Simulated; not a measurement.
## Scatterers in a Pt-La chain started as a zigzag

Wanted: T(E), conductance and thermopower of the chain with each of a few defects.

Calculated with an electronic-structure code; DFT PBE, plane waves, PAW; relaxation of a chain's period, in the first sound run; inputs show where later runs differ.

## Step 1: Set-up

The cell holds 2 atoms: 1 Pt and 1 La. Its edges and angles: a = 9.000 Å, b = 7.500 Å, c = 5.875 Å, α = 90.0°, β = 90.0°, γ = 90.0°. Vacuum lies along a and b. The structure's axis is c.

## Step 2: The relaxed wire

Band widths follow the bond lengths, so the chain is relaxed first. The atoms and the third cell vector are free; the box across stays fixed as vacuum. Moments are seeded so that a magnetic state can form if it lies lower. A Fermi-Dirac smearing is set since the result may be a metal. The pressure printed is a third of the stress's trace over the whole box, vacuum included; only the stress along the axis is relaxed.

The input, input.yaml:

```yaml
crystal:
  lattice:
    - [9.0, 0.0, 0.0]
    - [0.0, 7.5, 0.0]
    - [0.0, 0.0, 5.8753098724]
  atoms:
    - { symbol: Pt, position: [0.413223398, 0.5, 0.0], spin: 0.6 }
    - { symbol: La, position: [0.586776602, 0.5, 0.5], spin: 1.0 }
magnetization:
  spin_polarized: true
kpoints:
  mp_grid: { grid: [1, 1, 14] }
scf:
  occupations: { method: fermi_dirac, width: 0.05 }
hamiltonian:
  xc: pbe
relax:
  cell: { fix: [a, b, alpha, beta, gamma] }
  max_steps: 60
```

Run with:

```sh
$ dft run input.yaml --threads 4 --pin off --max-ram 8192MiB --backend cpu --events-out ev --progress --plain --runs-dir out
```

Numbers of over 12 decimals in the logs are rounded to 6 here.

The log of the run:

```text
Engine: dft, aarch64-unknown-linux-gnu
Pseudopotentials: kind: paw
Pseudopotential: Pt, paw, valence charge 18, recommended cutoff 420 eV (normal), Pt.paw
Pseudopotential: La, paw, valence charge 11, recommended cutoff 420 eV (normal), La.paw
Functional definition: PBE
  parameter kappa = 0.804
  parameter beta = 0.066725
  exchange = pbe_x(kappa = kappa, mu = beta*pi^2/3)
  correlation = pbe_c(beta = beta)
Crystal: 2 atoms, lattice volume = 396.583 Å³
Basis set: ecut = 420 eV, 7729 PW (Γ), exchange–correlation on 128×108×80 points (8 copies of the dense FFT grid, shifted against one another)
Bands: 20, of which v1, the nominal top of the filled ones, is band 15 counted from 1 (14 counted from 0)
Symmetry: 4 space group operations
Space group: Pmm2 (ITA 25), of the structure as read, at distance tolerance 7.3e-5 Å
Magnetic group: BNS 25.57 (UNI 155), of the structure as read, at distance tolerance 7.3e-5 Å
k-points: 8 of 14
Non-local potential: Pt, projectors of the file, l = 0: 3, l = 1: 2, l = 2: 2, l = 3: 1
Non-local potential: La, projectors of the file, l = 0: 3, l = 1: 2, l = 2: 2, l = 3: 3
PAW form: soft (Blöchl's): semilocal exchange-correlation on the pseudo side does not see the compensation charge
PAW one-centre angular grid: Pt, 590 points (default); XC on 64 Gauss nodes
PAW one-centre angular grid: La, 590 points (default); XC on 64 Gauss nodes
Initial density: superposition of atomic densities (neutral atoms: chi_scale 0, normalization atom)
Starting moments: Σ|m| = 1.6 μB on 2 of 2 sites
Initial wavefunctions: pseudopotential atomic-orbital guess
Functional: x = pbe(κ = 0.804, μ = 0.219515), c = pbe(β = 0.066725)
SCF iter   1: F=—  HF=-18769.963118 eV  |F-HF|=—  |Δ(HF+E_count)|=         —  Δρ=1.13e-2 (↑8.16e-3 ↓1.13e-2)  dr2=5.17e0  dr2_m=1.06e-1  M=0.931 μB ∫|m|=0.941 μB  β_m=0.30  ethr=3.10e-3  ⟨swp⟩=6.2  Hψ=2895  notcnv=0
Mixer restart at iter 1: flushing history
automatic band count: the SCF goes on with 24 bands, as 20 were too few: the levels above may hold too much charge
preconditioner: auto → LDOS  [metal: Δε(μ)=0.055 eV  Ē_g=2.578 eV  σ=0.050 eV  W_gap=0.26  n_scr=38 (ndim 8)  ℏωp=6.7 eV  f_vac=0.564  D(μ)=6.01/eV (n_scr^D=32)]
spin=Collinear: LDOS preconditioning applied to the charge; magnetization (m = ρ↑ − ρ↓) channel mixes plain (no charge-response kernel on spin).
SCF iter   2: F=—  HF=-18769.539563 eV  |F-HF|=—  |Δ(HF+E_count)|=   4.24e-1  Δρ=6.60e-3 (↑6.60e-3 ↓6.30e-3)  dr2=1.77e0  dr2_m=5.16e-2  M=0.869 μB ∫|m|=0.885 μB  β_m=0.43  ethr=3.10e-3  ⟨swp⟩=6.1  Hψ=2858  notcnv=0  defer=5
automatic band count: the SCF goes on with 32 bands, as 24 were too few: the levels above may hold too much charge
SCF iter   3: F=—  HF=-18769.311161 eV  |F-HF|=—  |Δ(HF+E_count)|=   2.28e-1  Δρ=4.34e-3 (↑4.18e-3 ↓4.34e-3)  dr2=6.87e-1  dr2_m=1.92e-2  M=0.826 μB ∫|m|=0.838 μB  β_m=0.47  ethr=3.10e-3  ⟨swp⟩=3.1  Hψ=918  notcnv=0  defer=16
SCF iter   4: F=—  HF=-18769.275700 eV  |F-HF|=—  |Δ(HF+E_count)|=   3.55e-2  Δρ=3.59e-3 (↑3.59e-3 ↓1.92e-3)  dr2=1.11e-1  dr2_m=1.37e-2  M=0.942 μB ∫|m|=0.965 μB  β_m=0.46  ethr=2.37e-3  ⟨swp⟩=2.1  Hψ=644  notcnv=0  defer=16
SCF iter   5: F=—  HF=-18769.317658 eV  |F-HF|=—  |Δ(HF+E_count)|=         —  Δρ=1.91e-3 (↑1.91e-3 ↓1.33e-3)  dr2=2.81e-2  dr2_m=5.04e-3  M=0.974 μB ∫|m|=1.050 μB  β_m=0.46  ethr=3.84e-4  ⟨swp⟩=2.2  Hψ=746  notcnv=0  defer=18
Mixer restart at iter 5: flushing history
SCF iter   6: F=—  HF=-18769.342825 eV  |F-HF|=—  |Δ(HF+E_count)|=   2.52e-2  Δρ=1.37e-3 (↑1.37e-3 ↓9.05e-4)  dr2=1.16e-2  dr2_m=2.77e-3  M=0.988 μB ∫|m|=1.080 μB  β_m=0.73  ethr=9.70e-5  ⟨swp⟩=2.2  Hψ=806  notcnv=0  defer=18
SCF iter   7: F=—  HF=-18769.361483 eV  |F-HF|=—  |Δ(HF+E_count)|=   1.87e-2  Δρ=1.03e-3 (↑1.03e-3 ↓4.77e-4)  dr2=1.81e-2  dr2_m=6.10e-4  M=0.997 μB ∫|m|=1.117 μB  β_m=0.75  ethr=3.98e-5  ⟨swp⟩=2.2  Hψ=953  notcnv=0  defer=18
SCF iter   8: F=—  HF=-18769.362565 eV  |F-HF|=—  |Δ(HF+E_count)|=   1.08e-3  Δρ=6.76e-4 (↑6.76e-4 ↓3.55e-4)  dr2=7.19e-3  dr2_m=3.15e-4  M=0.998 μB ∫|m|=1.126 μB  β_m=0.84  ethr=3.98e-5  ⟨swp⟩=2.2  Hψ=877  notcnv=0  defer=18
SCF iter   9: F=—  HF=-18769.365750 eV  |F-HF|=—  |Δ(HF+E_count)|=   3.18e-3  Δρ=4.48e-4 (↑4.48e-4 ↓2.37e-4)  dr2=4.68e-3  dr2_m=1.20e-4  M=0.997 μB ∫|m|=1.122 μB  β_m=0.94  ethr=2.48e-5  ⟨swp⟩=2.0  Hψ=936  notcnv=0  defer=18
SCF iter  10: F=—  HF=-18769.366213 eV  |F-HF|=—  |Δ(HF+E_count)|=   4.63e-4  Δρ=3.68e-4 (↑3.68e-4 ↓2.32e-4)  dr2=2.18e-3  dr2_m=8.33e-5  M=0.996 μB ∫|m|=1.119 μB  β_m=0.83  ethr=1.61e-5  ⟨swp⟩=2.0  Hψ=935  notcnv=0  defer=18
SCF iter  11: F=—  HF=-18769.366515 eV  |F-HF|=—  |Δ(HF+E_count)|=   3.02e-4  Δρ=1.64e-4 (↑1.64e-4 ↓1.10e-4)  dr2=4.19e-4  dr2_m=1.28e-5  M=0.995 μB ∫|m|=1.115 μB  β_m=0.80  ethr=7.50e-6  ⟨swp⟩=2.0  Hψ=900  notcnv=0  defer=18
SCF iter  12: F=—  HF=-18769.367004 eV  |F-HF|=—  |Δ(HF+E_count)|=   4.90e-4  Δρ=8.97e-5 (↑8.97e-5 ↓3.68e-5)  dr2=1.20e-4  dr2_m=4.36e-6  M=0.995 μB ∫|m|=1.114 μB  β_m=0.76  ethr=1.44e-6  ⟨swp⟩=2.0  Hψ=916  notcnv=0  defer=20
SCF iter  13: F=—  HF=-18769.367028 eV  |F-HF|=—  |Δ(HF+E_count)|=   2.36e-5  Δρ=5.31e-5 (↑5.31e-5 ↓1.71e-5)  dr2=1.27e-5  dr2_m=3.28e-6  M=0.996 μB ∫|m|=1.115 μB  β_m=0.87  ethr=4.14e-7  ⟨swp⟩=2.0  Hψ=867  notcnv=0  defer=20
SCF iter  14: F=—  HF=-18769.367044 eV  |F-HF|=—  |Δ(HF+E_count)|=   1.56e-5  Δρ=6.78e-5 (↑6.78e-5 ↓6.74e-6)  dr2=2.03e-5  dr2_m=4.49e-6  M=0.996 μB ∫|m|=1.114 μB  β_m=0.87  ethr=4.39e-8  ⟨swp⟩=2.0  Hψ=790  notcnv=0  defer=20
SCF iter  15: F=—  HF=-18769.367047 eV  |F-HF|=—  |Δ(HF+E_count)|=   3.06e-6  Δρ=1.26e-5 (↑1.26e-5 ↓8.14e-6)  dr2=2.24e-6  dr2_m=6.94e-8  M=0.996 μB ∫|m|=1.114 μB  β_m=0.78  ethr=4.39e-8  ⟨swp⟩=2.4  Hψ=691  notcnv=0  defer=20
SCF iter  16: F=—  HF=-18769.367047 eV  |F-HF|=—  |Δ(HF+E_count)|=   5.56e-7  Δρ=1.20e-5 (↑1.20e-5 ↓1.69e-6)  dr2=7.46e-7  dr2_m=1.46e-7  M=0.996 μB ∫|m|=1.114 μB  β_m=0.89  ethr=7.73e-9  ⟨swp⟩=2.1  Hψ=771  notcnv=0  defer=20
SCF iter  17: F=—  HF=-18769.367048 eV  |F-HF|=—  |Δ(HF+E_count)|=   2.98e-7  Δρ=2.81e-6 (↑2.81e-6 ↓1.96e-6)  dr2=1.36e-7  dr2_m=3.68e-9  M=0.996 μB ∫|m|=1.114 μB  β_m=0.81  ethr=2.57e-9  ⟨swp⟩=2.1  Hψ=687  notcnv=0  defer=20
SCF iter  18: F=—  HF=-18769.367048 eV  |F-HF|=—  |Δ(HF+E_count)|=   7.59e-9  Δρ=2.02e-6 (↑2.02e-6 ↓7.12e-7)  dr2=3.38e-8  dr2_m=3.31e-9  M=0.996 μB ∫|m|=1.114 μB  β_m=0.70  ethr=4.70e-10  ⟨swp⟩=2.1  Hψ=692  notcnv=0  defer=20
[...]
relax step  11: F+E_penalty+E_count = -18771.74657394 eV  Δ(F+E_penalty+E_count) = -1.814e-1 eV  max|allowed force component| = 1.377e-1 eV/Å  Δτ_max = 0.0148 Å  P = -0.466 GPa  Ω = 283.165 Å³  energy of the carried Pulay correction = +2.131e-3 eV  fix = [a, b, alpha, beta, gamma]  reactions: a -0.117, b -0.414 GPa  (11 SCF iters, dr2 threshold 2.00e-7 eV, accepted)
relax step  12: F+E_penalty+E_count = -18771.78915529 eV  Δ(F+E_penalty+E_count) = -4.258e-2 eV  max|allowed force component| = 1.507e-1 eV/Å  Δτ_max = 0.0708 Å  P = -0.226 GPa  Ω = 263.861 Å³  energy of the carried Pulay correction = +2.566e-3 eV  fix = [a, b, alpha, beta, gamma]  reactions: a -0.129, b -0.422 GPa  (11 SCF iters, dr2 threshold 2.00e-7 eV, accepted)
relax step  13: F+E_penalty+E_count = -18771.78949220 eV  Δ(F+E_penalty+E_count) = -3.369e-4 eV  max|allowed force component| = 1.346e-1 eV/Å  Δτ_max = 0.0027 Å  P = -0.222 GPa  Ω = 264.382 Å³  energy of the carried Pulay correction = +2.554e-3 eV  fix = [a, b, alpha, beta, gamma]  reactions: a -0.111, b -0.422 GPa  (7 SCF iters, dr2 threshold 2.00e-7 eV, accepted)
relax step  14: F+E_penalty+E_count = -18771.79050105 eV  Δ(F+E_penalty+E_count) = -1.009e-3 eV  max|allowed force component| = 6.226e-4 eV/Å  Δτ_max = 0.0083 Å  P = -0.127 GPa  Ω = 264.639 Å³  energy of the carried Pulay correction = +2.548e-3 eV  fix = [a, b, alpha, beta, gamma]  reactions: a +0.035, b -0.423 GPa  (8 SCF iters, dr2 threshold 2.00e-7 eV, accepted)
Basis set: ecut = 420 eV, 5179 PW (Γ), exchange–correlation on 128×108×54 points (8 copies of the dense FFT grid, shifted against one another)
Initial wavefunctions: pseudopotential atomic-orbital guess (no wavefunctions were taken with the density)
iter 1 solved again at ethr=7.36e-7 eV; its pass at ethr=3.10e-3 eV (dr2=2.14e-4 eV) is discarded
SCF iter   1: F=—  HF=-18771.788651 eV  |F-HF|=—  |Δ(HF+E_count)|=         —  Δρ=8.27e-5 (↑8.25e-5 ↓8.27e-5)  dr2=2.11e-5  dr2_m=2.17e-8  M=0.866 μB ∫|m|=0.884 μB  β_m=0.65  ethr=7.36e-7  ⟨swp⟩=3.8  Hψ=3613  notcnv=0
preconditioner: auto → Resta (q_TF=auto, 1.887 Å⁻¹)  ε∞=3.5  [insulator: Δε(μ)=0.140 eV  Ē_g=5.193 eV  σ=0.050 eV  W_gap=0.54  n_scr=30 (ndim 8)  ℏωp=8.2 eV  f_vac=0.586  D(μ)=1.68/eV (n_scr^D=4)  ε∞_Penn≈3.5  vacuum switching on, ρ_ref=2.0e-3 e/Å³]
spin=Collinear: Resta preconditioning applied to the charge; magnetization (m = ρ↑ − ρ↓) channel mixes plain (no charge-response kernel on spin).
SCF iter   2: F=—  HF=-18771.788691 eV  |F-HF|=—  |Δ(HF+E_count)|=   3.94e-5  Δρ=3.50e-5 (↑3.50e-5 ↓3.32e-5)  dr2=8.52e-6  dr2_m=2.80e-8  M=0.866 μB ∫|m|=0.884 μB  β_m=0.42  ethr=7.29e-8  ⟨swp⟩=2.0  Hψ=737  notcnv=0
SCF iter   3: F=—  HF=-18771.788694 eV  |F-HF|=—  |Δ(HF+E_count)|=   3.36e-6  Δρ=2.46e-5 (↑2.46e-5 ↓2.46e-5)  dr2=1.34e-6  dr2_m=2.50e-9  M=0.866 μB ∫|m|=0.884 μB  β_m=0.70  ethr=2.94e-8  ⟨swp⟩=2.1  Hψ=601  notcnv=0
SCF iter   4: F=—  HF=-18771.788699 eV  |F-HF|=—  |Δ(HF+E_count)|=   4.68e-6  Δρ=3.66e-6 (↑3.60e-6 ↓3.66e-6)  dr2=3.00e-7  dr2_m=3.80e-10  M=0.866 μB ∫|m|=0.884 μB  β_m=0.75  ethr=4.61e-9  ⟨swp⟩=2.0  Hψ=617  notcnv=0
SCF iter   5: F=—  HF=-18771.788699 eV  |F-HF|=—  |Δ(HF+E_count)|=   1.65e-7  Δρ=1.36e-6 (↑1.36e-6 ↓9.80e-7)  dr2=2.20e-8  dr2_m=6.19e-10  M=0.866 μB ∫|m|=0.884 μB  β_m=0.82  ethr=1.03e-9  ⟨swp⟩=2.0  Hψ=616  notcnv=0
SCF iter   6: F=—  HF=-18771.788699 eV  |F-HF|=—  |Δ(HF+E_count)|=   6.84e-9  Δρ=4.04e-7 (↑4.04e-7 ↓3.91e-7)  dr2=2.61e-9  dr2_m=2.93e-11  M=0.866 μB ∫|m|=0.884 μB  β_m=0.91  ethr=7.58e-11  ⟨swp⟩=3.0  Hψ=840  notcnv=0
SCF iter   7: F=—  HF=-18771.788699 eV  |F-HF|=—  |Δ(HF+E_count)|=   1.08e-9  Δρ=9.65e-8 (↑9.65e-8 ↓6.20e-8)  dr2=1.62e-10  dr2_m=2.42e-12  M=0.866 μB ∫|m|=0.884 μB  β_m=0.91  ethr=8.99e-12  ⟨swp⟩=2.1  Hψ=643  notcnv=0
SCF iter   8: F=—  HF=-18771.788699 eV  |F-HF|=—  |Δ(HF+E_count)|=   4.56e-9  Δρ=3.92e-8 (↑3.92e-8 ↓3.19e-8)  dr2=3.17e-11  dr2_m=2.63e-13  M=0.866 μB ∫|m|=0.884 μB  β_m=0.89  ethr=1.00e-12  ⟨swp⟩=2.2  Hψ=651  notcnv=0
SCF iter   9: F=—  HF=-18771.788699 eV  |F-HF|=—  |Δ(HF+E_count)|=  3.64e-11  Δρ=8.51e-9 (↑8.51e-9 ↓5.94e-9)  dr2=8.81e-13  dr2_m=1.86e-14  M=0.866 μB ∫|m|=0.884 μB  β_m=0.94  ethr=1.00e-12  ⟨swp⟩=1.9  Hψ=549  notcnv=0
SCF iter  10: F=-18771.788699 eV  HF=-18771.788699 eV  |F-HF|=3.64e-12  |Δ(HF+E_count)|=  3.64e-12  Δρ=4.62e-9 (↑4.62e-9 ↓4.01e-9)  dr2=4.60e-13  dr2_m=2.62e-15  M=0.866 μB ∫|m|=0.884 μB  ethr=1.00e-12  ⟨swp⟩=4.0  Hψ=1647  notcnv=0
SCF 15 converged in 10 iterations: F = -18771.788699 eV  dr2 = 4.60e-13
relax step  15: F+E_penalty+E_count = -18771.78869874 eV  Δ(F+E_penalty+E_count) = +1.802e-3 eV  max|allowed force component| = 1.707e-3 eV/Å  Δτ_max = 0.0000 Å  P = -0.127 GPa  Ω = 264.639 Å³  fix = [a, b, alpha, beta, gamma]  reactions: a +0.037, b -0.423 GPa  stress off target by 5.26e-3 GPa on what of the cell is left free  SCF on the basis re-selected at this cell (its energy is not comparable with the rows above)  (10 SCF iters)
basis re-selected at this cell: Δ(F+E_penalty+E_count) = +1.802e-3 eV, ΔP = +0.000 GPa vs the last step (what re-selecting the basis moved, of the pressure what is left beyond the Pulay correction that the steps carried, after the strain that the cell walked since its last selection, with what the two solves' SCF thresholds leave and, on support functions, any second-order correction that the steps lacked; it is no measure of the basis error at this ecutwfc). The dense FFT grid was sized anew with the basis: this SCF ran on 64×54×27 points, the steps before it on 64×54×40, so part of this shift can come from that change (see relax.cell in the input reference). [rest of the remark cut]
SCF converged after 10 iterations
Magnetization: 0.8661 μB (14.9330 up, 14.0670 down)
Absolute magnetization: 0.8876 μB (∫|ρ↑−ρ↓|, with the PAW one-centre terms)
Spin contamination: 0.0052 ħ² per cell (⟨S²⟩ above its minimum at these occupations)
Per-site moments (μB) at R_I (Å): [(0.022463, 1.086192), (0.110732, 1.086192)]
Free energy (F): -18771.788699 eV
Harris-Foulkes:  -18771.788699 eV  (|F-HF|=3.64e-12)
Internal energy: -18771.772965 eV  (E = F + TS)
E sigma→0 (E₀):  -18771.780832 eV
Entropy (-TS):   -0.015733 eV (-7.867 meV/atom)
Fermi energy:    0.732235 eV
--- Per-component energies (eV) ---
  E_band       = -706.671971
  E_kinetic    = 831.640019
  E_local      = -6648.023989  (includes V_loc(G=0)·N_el)
  E_nonlocal   = 299.420438
  E_hartree    = 2807.543762
  E_xc         = -398.270730
  E_vxc        = -446.197900  (∫ρ·V_xc dr)
  E_paw        = -14874.136569  (= ΣΔE_a)
  E_vpaw       = -358.598236  (= ΣTr[D̂ρ^β])
  E_aug_tail   = 0.000197  (compensation charges beyond the density's cutoff)
  E_ewald      = -789.946094
  E_smearing   = -0.015733  (= −TS)
  E_closure    = -0.000000  (closes the sum)
  Σ components = -18771.788699   (vs F -18771.788699, Δ=0.00e0)
--- Forces (eV/Å), atoms counted from 1 ---
  atom   1  Pt    -0.00170795     0.00000000     0.00000000
  atom   2  La     0.00170674     0.00000000     0.00000000
  max |Σ_I F_I| component: 1.21e-6 eV/Å
--- Stress (GPa, compression-positive) ---
        0.037274       0.000000       0.000000
        0.000000      -0.423399       0.000000
        0.000000       0.000000       0.005260
  P = ⅓ Tr σ = -0.1270 GPa (-1.270 kbar)
--- Relaxed structure (14 steps of the walk, 13 accepted, 1 SCFs on fresh bases) ---
  F+E_penalty+E_count = -18771.78869874 eV   max|allowed force component| = 1.707e-3 eV/Å   (the final SCF, on the basis selected at the relaxed cell)
  cell:  # Å, volume = 264.6393 Å³
    - [9.0, 0.0, 0.0]
    - [0.0, 7.5, 0.0]
    - [0.0, 0.0, 3.920583]
  atoms:
    - { symbol: Pt, position: [0.402327, 0.5, 0.0] }
    - { symbol: La, position: [0.597673, 0.5, 0.500000] }
```

Run time: 76 s. Hardware: 4 threads of Arm Neoverse V2, shared host; peak memory 0.79 GiB.

Relaxation path:

| step | energy less that of the first step (eV) | largest force component (eV/Å) | pressure (GPa) | volume (Å³) |
| --- | --- | --- | --- | --- |
| 1 | 0.0000 | 1.6395 | -2.01 | 396.58 |
| 2 | -0.8803 | 1.0215 | -1.78 | 384.11 |
| 3 | -0.9091 | 1.0350 | -1.78 | 382.57 |
| 4 | -1.5703 | 0.4010 | -1.24 | 363.59 |
| 5 | -1.8906 | 0.2109 | -0.65 | 344.27 |
| 6 | -1.8897 | 0.5767 | 0.62 | 325.50 |
| 7 | -1.9507 | 0.0416 | -0.30 | 335.05 |
| 8 | -1.9712 | 0.1960 | -0.05 | 326.81 |
| 9 | -2.1243 | 0.6281 | -0.08 | 314.14 |
| 10 | -2.1981 | 0.8878 | -1.16 | 302.58 |
| 11 | -2.3795 | 0.1377 | -0.47 | 283.16 |
| 12 | -2.4221 | 0.1507 | -0.23 | 263.86 |
| 13 | -2.4224 | 0.1346 | -0.22 | 264.38 |
| 14 | -2.4235 | 0.0006 | -0.13 | 264.64 |
| 15* | -2.4217 | 0.0017 | -0.13 | 264.64 |

Relaxation steps marked * repeat the geometry before them on a plane-wave basis chosen anew for their cell, so energy and pressure can jump there. Relaxation step 6 was tried and not accepted.

Forces are held to the 4 operations that the run works with; a distortion that breaks them can't arise in this run.

| cell as run | before | after | change |
| --- | --- | --- | --- |
| c (Å) | 5.875 | 3.921 | -33.3 % |

The atoms that moved most (Å, along periodic axes as changes of fractional coordinates times the final cell, across vacuum about the mean position):

| atom | dx | dy | dz | length |
| --- | --- | --- | --- | --- |
| Pt1 | -0.098 | 0.000 | 0.000 | 0.098 |
| La2 | 0.098 | 0.000 | 0.000 | 0.098 |

The relaxed structure:

```cif
data_structure
_symmetry_space_group_name_H-M 'P 1'
_symmetry_Int_Tables_number 1
_cell_length_a 9.0000
_cell_length_b 7.5000
_cell_length_c 3.9206
_cell_angle_alpha 90.000
_cell_angle_beta 90.000
_cell_angle_gamma 90.000
_cell_volume 264.64
loop_
_atom_site_label
_atom_site_type_symbol
_atom_site_fract_x
_atom_site_fract_y
_atom_site_fract_z
_atom_site_occupancy
Pt1 Pt 0.40233 0.50000 0.00000 1
La2 La 0.59767 0.50000 0.50000 1
```

Numbers from this step:

```yaml
energy_at_zero_smearing: -18771.7808 eV
total_moment: 0.8661 μB
absolute_moment: 0.8876 μB
cell_length_along_the_wire: 3.921 Å
```

Site moment by atom:

| atom | site moment (μB) |
| --- | --- |
| Pt1 | 0.022 |
| La2 | 0.111 |

The cell's length comes to 3.921 Å with an absolute moment of 0.89 μB a cell. That is -33 % against the start, more than a small adjustment.

(Continued in part 2 of 4.)

[Logs are printed without paths, hosts, clocks, repeated set-up lines and the standing remarks that a program may print on its own settings, such as how far it seeks lower states.]

[Hosts, paths, dates, database ids (printed as entryN), source tags and the programs' standing remarks are cut or masked in the printed files.]
